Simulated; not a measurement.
## Tl2Te (model cell, started as antifluorite): phonons and vibrational spectra

Symmetry: Fm-3m, No. 225, cubic system. The conventional cell has a = 7.671 Å, b = 7.671 Å, c = 7.671 Å, α = 90.00°, β = 90.00°, γ = 90.00°. Nearest to Te lie 8 Tl at 3.32 Å. Nearest to Tl lie 4 Te at 3.32 Å. Farther neighbours and most contacts between anions are not listed.

```xyz
3
Lattice="0.0000 3.8355 3.8355 3.8355 0.0000 3.8355 3.8355 3.8355 0.0000" Properties=species:S:1:pos:R:3 pbc="T T T"
Te    0.0000    0.0000    0.0000
Tl    1.9177    1.9177    1.9177
Tl    5.7532    5.7532    5.7532
```

| Quantity | Value |
| --- | --- |
| method | DFT PBEsol, scalar-relativistic, plane waves, PAW |
| program | unnamed code |
| settings of one run | cutoff 420 eV, 8×8×8 k-mesh, 2×2×2 q-mesh, Gaussian occupations, smearing width 0.01 eV |
| cost | 5 runs, 2.1 min in all on 4 threads of Arm Neoverse V2, shared host (the runs of this entry) |
| notes | The structure was built from a prototype and need not be the compound’s stable phase. The program’s warnings: eigensolver not converged, phonon interpolation lacks dipole term and phonon interpolation lacks quadrupole term. Where the field response was not run the interpolation lacks the dipole term, so the LO-TO splitting is missing from branches, density of states and sums. Spin-orbit coupling is left out, which can matter for the heavy elements here. A phonon run warned that its eigensolver left some bands unconverged in a pass. The starting cell was built on a prototype and not taken from a measurement, so the phase need not exist. These are harmonic frequencies at zero temperature: anharmonic shifts, linewidths and thermal expansion are left out. |
| space group after relaxation (within 0.01 Å) | Fm-3m |
| volume per atom | 37.6 Å³ |
| gap on the k-mesh | 0.111 eV |
| highest optical mode at the zone centre (no LO-TO term) | 76.4 cm⁻¹ |
| lowest optical zone-centre mode | 56.5 cm⁻¹ |
| lowest mode on the q mesh (acoustic modes at Γ apart) | -25.5 cm⁻¹ |
| highest frequency on the path or at a solved wavevector | 83.6 cm⁻¹ |
| imaginary modes on the 2×2×2 q mesh | yes |

Modes are clearly imaginary (beyond 10i cm⁻¹) at 1 of the 3 irreducible wavevectors, most at q = (0, -0.5, -0.5) (25.5i cm⁻¹), so this structure is not a minimum of the energy. Without the field, the optical modes at Γ span 57 to 76 cm⁻¹.

[Logs are printed without paths, hosts, clocks, repeated set-up lines and the standing remarks that a program may print on its own settings, such as how far it seeks lower states.]

[Hosts, paths, dates, database ids (printed as entryN), source tags and the programs' standing remarks are cut or masked in the printed files.]
